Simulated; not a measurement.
# Molecular dynamics of random rock-salt alloy of LiF and LiH (64 atoms), part 2 of 2

How do the atoms of random rock-salt alloy of LiF and LiH (64 atoms) move, and what local order do they keep?

Kohn-Sham DFT, PBE, PAW (set soft_2), plane waves.

The cell: 32 Li, 24 H and 8 F. The host structure and its lattice constant were typed by rule, without a check against the phase diagram. The Brillouin zone is sampled at Γ only, in a cell whose shortest periodic width is 8 Å.

So far. Step 2 (Dynamics started at 400 K): Over the second half of 100 fs the temperature averages 217 K with swings of 13 K r.m.s. The conserved energy stays within 0.027 meV/atom, peak to peak. From first frame to last Li has the largest mean square displacement, 0.023 Å² at the end; the farthest move is 0.32 Å. The mean temperature of 217 K lies well off the 400 K of the input: without a thermostat, part of the starting kinetic energy flows into potential energy (about half from a start near a minimum).

### Step 4. Single point at the last frame

The last frame is solved once more, with the analyses that the dynamics left out.

input.yaml

```yaml
crystal:
  lattice:
    - [8.138, 0.0, 0.0]
    - [0.0, 8.138, 0.0]
    - [0.0, 0.0, 8.138]
  atoms:
    - { symbol: Li, position: [0.0062, 0.00907, 0.00797] }
    - { symbol: H, position: [0.25603, 0.00404, 0.00071] }
    - { symbol: Li, position: [0.01696, 0.26312, 0.26778] }
    - { symbol: F, position: [0.25683, 0.24899, 0.26786] }
    [... 54 atom lines left out ...]
    - { symbol: Li, position: [0.50304, 0.74793, 0.72957] }
    - { symbol: F, position: [0.7388, 0.76134, 0.75568] }
    - { symbol: Li, position: [0.7482, 0.49201, 0.74544] }
    - { symbol: H, position: [0.50416, 0.50876, 0.74994] }
    - { symbol: Li, position: [0.77616, 0.75101, 0.49105] }
    - { symbol: H, position: [0.49254, 0.75333, 0.49403] }
kpoints:
  mp_grid: { grid: [1, 1, 1] }
hamiltonian:
  xc: pbe
scf:
  occupations: { method: fixed }
output:
  forces: true
  stress: true
  populations: true
  dos:
    method: { smearing: { sigma: 0.15 } }
    de: 0.1
    projected: { site_lists: { F: [F], H: [H], Li: [Li] } }
  eigenvalues: true
  write_density: true
  write_potential: true
  volumetric_format: npy
  elf: true
```

Run with:

```
$ dft run input.yaml --threads 4 --pin off --max-ram 8192MiB --backend cpu --events-out ev --progress --plain --runs-dir out
```

Numbers of over 12 decimals in the logs are rounded to 6 here.

The program printed:

```text
[...]
Crystal: 64 atoms, lattice volume = 538.956 Å³
Basis set: ecut = 420 eV, 10443 PW (Γ), exchange–correlation on 120×120×120 points (8 copies of the dense FFT grid, shifted against one another)
Bands: 152, of which v1, the nominal top of the filled ones, is band 88 counted from 1 (87 counted from 0)
Symmetry: 1 space group operations
[...]
k-points: 1
[...]
SCF iter   1: F=—  HF=-13439.572110 eV  |F-HF|=—  |Δ(HF+E_count)|=         —  Δρ=2.25e-3  dr2=3.54e-2  ethr=1.77e-3  ⟨swp⟩=4.0  Hψ=527  notcnv=0  defer=58
[...]
SCF iter   7: F=-13439.564749 eV  HF=-13439.564749 eV  |F-HF|=6.76e-8  |Δ(HF+E_count)|=   9.23e-8  Δρ=4.83e-6  dr2=9.65e-8  ethr=5.68e-11  ⟨swp⟩=22.0  Hψ=1434  notcnv=0
SCF 1 converged in 7 iterations: F = -13439.564749 eV  dr2 = 9.65e-8
[...]
SCF converged after 7 iterations
Free energy (F): -13439.564749 eV
[...]
Internal energy: -13439.564749 eV  (E = F + TS)
E sigma→0 (E₀):  -13439.564749 eV
Fermi energy:    1.515970 eV
[...]
--- Forces (eV/Å), atoms counted from 1 ---
  atom   1  Li    -0.03737042    -0.08797653    -0.17597162
  atom   2  H     -0.27929878     0.17015345     0.09861492
  atom   3  Li    -0.15855549    -0.32028769    -0.21799021
  atom   4  F     -0.18924894     0.13614732    -0.32391133
  atom   5  Li     0.17610820    -0.00640764     0.12666252
  atom   6  H      0.47603593    -0.14430438    -0.06893167
  atom   7  Li    -0.29907272     0.14012020     0.01249337
  atom   8  H      0.42839677    -0.50146364     0.00432499
  atom   9  Li     0.12757117     0.07468409     0.17891892
  atom  10  H      0.24978496     0.08246611    -0.11729205
  atom  11  Li     0.48751351    -0.08637138     0.00811379
  atom  12  H      0.01129046    -0.27648630    -0.13344904
  atom  13  Li     0.04886729     0.01616599     0.16112027
  atom  14  H     -0.15638377     0.41397803     0.21293101
[...]
atom  63  Li    -0.54245040    -0.00851693     0.28940354
  atom  64  H      0.00604442    -0.34487387     0.03586607
  max |Σ_I F_I| component: 1.83e-4 eV/Å
--- Stress (GPa, compression-positive) ---
        0.468713      -0.030232      -0.023697
       -0.030232       0.451243      -0.038267
       -0.023697      -0.038266       0.732279
  P = ⅓ Tr σ = 0.5507 GPa (5.507 kbar)
--- Band table (eV) ---
[...]
--- Löwdin populations: 64 sites ---
  site symbol       q [e]
     0     Li      2.3930
     1      H      1.5647
     2     Li      2.2955
[...]
63      H      1.5849
  spilling = 0.008382 (of n_electrons = 176.000000)
```

Elapsed: 3.7 s, on 4 threads of Arm Neoverse V1, shared host; peak memory 0.57 GiB.

Read from the output:

```yaml
free_energy: -13439.5647 eV
free_energy_per_atom: -209.9932 eV/atom
scf_cycles: 7
pressure: 0.5507 GPa
r_m_s_force_component: 0.2151 eV/Å
longest_force: 0.7249 eV/Å
fermi_energy: 1.516 eV
spacing_of_highest_filled_and_lowest_empty_level: 4.065 eV
spilling_of_the_projection: 0.008382
```

Length of the force by element:

```tsv
element	coordination	atoms	mean length of the force (eV/Å)	spread	least	most
F	all	8	0.408	0.138	0.205	0.631
H	all	24	0.329	0.126	0.107	0.660
Li	all	32	0.344	0.142	0.0492	0.725
```

Löwdin charges by element (they lack the spilled electrons, 0.023 e an atom on average):

```tsv
element	coordination	atoms	mean charge (e)	spread	least	most
F	all	8	-0.745	0.0021	-0.749	-0.743
H	all	24	-0.574	0.009	-0.587	-0.559
Li	all	32	0.663	0.029	0.607	0.724
```

Density of states as counts of states in windows of 1 eV (from the Fermi level), total and the larger projections:

```tsv
from (eV)	to (eV)	total	F p	H s	Li s
-14	-7	0.0	0.0	0.0	0.0
-7	-6	0.1	0.1	0.0	0.0
-6	-5	30.9	26.8	1.4	2.3
-5	-4	19.0	16.2	1.1	1.5
-4	-3	5.3	0.9	2.7	1.6
-3	-2	21.9	2.0	15.9	3.5
-2	-1	8.3	0.5	6.6	1.0
-1	0	9.7	0.1	8.9	0.5
0	1	0.8	0.0	0.8	0.0
1	3	0.0	0.0	0.0	0.0
3	4	1.0	0.0	0.0	0.1
4	5	10.2	0.1	0.2	3.4
```

With fixed occupations the program's Fermi level is the highest filled level; weight inside the gap is the broadening of levels at its edges.

Between -26 and -14 eV lie 16 more states.

The stored curve holds about 112 of the 176 electrons; the rest, give or take the few that broadening carries across the Fermi level, lie in deeper levels below its range.

The levels nearest the highest filled one (over half full), pooled over k-points and spins:

```tsv
level less the highest filled one (eV)	occupation
-1.03	2
-0.768	2
-0.530	2
-0.341	2
-0.152	2
0	2
4.06	0
4.19	0
4.29	0
4.90	0
4.98	0
4.99	0
```

Electrostatic potential energy in the ac plane at fractional y = 0.244, with atoms of Li and F and H within 0.2 Å of it. With pseudopotentials it is smooth inside the atoms' cores, unlike the true potential.

Values in eV, 12 rows by 16 columns, each cell a mean:
```
 -1   5   2 -13 -24  -9   0 -25 -29  -3   2 -12 -19  -4   3  -6
  2   4   5   3   1   3   4   1  -1   3   4   3   3   3   3   1
-17   1   5  -5 -14   4   2 -16 -27  -8   3  -5  -8   3  -6 -24
-13   1   5   0  -4   4   3 -11 -19  -4   3  -9 -13   3  -4 -19
  0   4   4   0  -3   2   4   3   3   4   4   2   3   4   4   0
-34  -5   2 -16 -28 -10   3 -13 -17   4  -2 -18 -16   0   0 -30
-23  -1   3  -5 -11  -2   4   2   1   4  -2 -19 -16   0   2 -19
 -4   0   4  -1  -7   3   4   3   2   3   3   0   0   4   4   0
-29 -13   1 -29 -38 -14   1 -16 -19  -2  -1 -30 -31  -3   2 -14
-11  -3   3  -8 -17  -1   0 -16 -19  -2   0 -24 -26  -1   3  -4
  4   4   4   3   2   3   3   1   0   4   4   1   0   3   5   4
 -3   5   2 -12 -23  -8   0 -27 -31  -4   1 -17 -25  -7   3  -9
```
Columns run along a (8.1 Å; values clipped at the 3rd and 97th percentile), rows up along c (8.1 Å). Atoms in or near the plane, at fractional coordinates: Li at (0.02, 0.27), F at (0.26, 0.27), Li at (0.26, 0.98), H at (0.98, 0.99), Li at (0.97, 0.75), H at (0.25, 0.75), Li at (0.26, 0.52), F at (0.99, 0.50), Li at (0.49, 0.24), F at (0.74, 0.24), Li at (0.76, 0.00), F at (0.50, 0.99), Li at (0.51, 0.75), H at (0.74, 0.73) and more.

ELF in the ac plane at fractional y = 0.244, with atoms of Li and F and H within 0.2 Å of it. It is the smooth field of the valence electrons, not physical close to the nuclei.

Values in units of 1e-1, 12 rows by 16 columns, each cell a mean:
```
 9.9  7.9  1.0  3.6  7.0  1.8  5.0  7.5  7.4  6.7  1.4  3.3  5.6  1.3  8.0  9.8
 3.9  2.1  2.8  5.2  5.0  3.1  1.3  3.0  3.2  1.6  1.7  4.7  4.6  2.6  2.6  3.9
 5.2  0.8  7.9  9.9  9.9  9.2  2.0  4.5  7.8  1.8  6.4  9.9  9.9  7.8  1.4  7.1
 3.7  0.6  6.6  9.7  9.8  8.2  1.8  2.9  5.4  1.2  6.7  9.9  9.9  8.1  1.2  5.2
 4.9  2.7  1.1  2.5  2.8  1.6  3.8  7.0  6.6  4.1  2.3  4.5  5.0  2.4  1.8  4.4
 7.2  7.1  1.5  4.7  9.2  2.5  6.9 10.0 10.0  8.7  1.4  5.3  4.6  0.7  6.1  7.5
 7.6  6.2  1.1  1.3  3.2  0.8  5.0  9.7  9.9  7.1  0.9  5.5  4.7  0.6  5.3  7.6
 2.6  1.0  2.0  5.8  6.5  4.4  1.2  2.2  2.8  1.2  2.0  4.1  4.3  2.1  0.9  2.2
 9.1  2.9  4.9  7.6  6.4  7.6  2.2  4.6  6.0  1.0  6.2  7.3  7.2  6.9  1.3  4.0
 3.6  0.9  3.5  7.2  7.5  6.2  1.2  4.3  5.5  0.8  5.7  7.5  7.5  6.3  1.2  1.1
 5.9  3.0  0.7  1.6  1.9  0.9  1.4  3.7  4.0  1.9  1.1  3.0  3.0  1.3  2.5  6.0
 9.9  8.7  1.3  3.5  6.9  1.7  5.4  7.5  7.2  6.8  1.4  4.6  7.3  1.6  7.7  9.9
```
Columns run along a (8.1 Å), rows up along c (8.1 Å). Atoms in or near the plane, at fractional coordinates: Li at (0.02, 0.27), F at (0.26, 0.27), Li at (0.26, 0.98), H at (0.98, 0.99), Li at (0.97, 0.75), H at (0.25, 0.75), Li at (0.26, 0.52), F at (0.99, 0.50), Li at (0.49, 0.24), F at (0.74, 0.24), Li at (0.76, 0.00), F at (0.50, 0.99), Li at (0.51, 0.75), H at (0.74, 0.73) and more.

Mean Löwdin charges: F -0.75, H -0.57, Li +0.66 e (they miss 0.84 % of the electrons, so they add up to more than the cell's charge).

Local excerpt of 13 atoms (numbers count through the whole input) about H22, picked at random; x, y, z are measured from there.

```tsv
atom	x	y	z	distance (Å)	bonds	Löwdin charge (e)	Fx	Fy	Fz (eV/Å)
H22	0.00	0.00	0.00	0.00	6	-0.57	0.00	0.40	0.04
Li3	0.14	-1.81	0.11	1.82	6	0.70	-0.16	-0.32	-0.22
Li21	1.97	0.20	0.13	1.98	6	0.65	0.22	-0.17	-0.37
Li53	-2.01	0.04	0.13	2.01	6	0.69	-0.09	0.06	-0.44
Li25	-0.04	0.00	2.07	2.07	6	0.70	-0.01	0.27	0.11
Li17	0.10	0.04	-2.08	2.09	6	0.62	-0.16	0.10	-0.06
Li19	0.01	2.14	-0.06	2.14	6	0.64	0.02	0.02	-0.04
F16	-0.04	-1.85	2.01	2.74	6	-0.75	-0.10	-0.45	0.10
H26	1.87	0.08	2.04	2.77	6	-0.58	0.43	0.25	-0.05
H8	-0.17	-1.77	-2.14	2.78	5	-0.59	0.43	-0.50	0.00
H50	-1.91	0.18	-2.07	2.83	6	-0.57	-0.27	-0.16	-0.03
F4	2.09	-1.92	0.11	2.85	6	-0.74	-0.19	0.14	-0.32
F36	-2.10	-1.93	-0.08	2.86	6	-0.74	-0.11	0.05	0.22
```

The column of bonds counts only the pairs Li-H within 2.31 Å, Li-F within 2.68 Å; other neighbours, such as metal atoms beside each other in a compound, aren't counted, and periodic images can show an atom twice.

### Step 5. Summary of results

```json
{"mean temperature, second half": "216.9 K", "temperature swing, second half": "13.2 K", "slope of the conserved energy against time, by least squares": "0.01 meV/atom/ps", "free energy per atom": "-209.9932 eV/atom", "density": "1.227 g/cm³", "pressure": "0.5507 GPa", "r.m.s. force component": "0.2151 eV/Å", "gap (highest filled to lowest empty level)": "4.065 eV", "wall time of the 2 DFT runs": "3.2 min"}
```

What this shows: Over the second half of 100 fs the temperature averages 217 K with swings of 13 K r.m.s. The conserved energy stays within 0.027 meV/atom, peak to peak. The mean temperature of 217 K lies well off the 400 K of the input: without a thermostat, part of the starting kinetic energy flows into potential energy (about half from a start near a minimum). The run spans 0.10 ps, too short for its means to be equilibrium values. Filled and empty levels are parted by 4.06 eV at Γ alone; the mesh holds the band edges only if they fold onto it, so the gap at this level can be narrower or closed, while semilocal functionals tend to narrow gaps against experiment.

Caveats: The pressure of a single frame lacks the kinetic term, about 0.36 GPa here.

[Logs are printed without paths, hosts, clocks, repeated set-up lines and the standing remarks that a program may print on its own settings, such as how far it seeks lower states.]

[Hosts, paths, dates, database ids (printed as entryN), source tags and the programs' standing remarks are cut or masked in the printed files.]
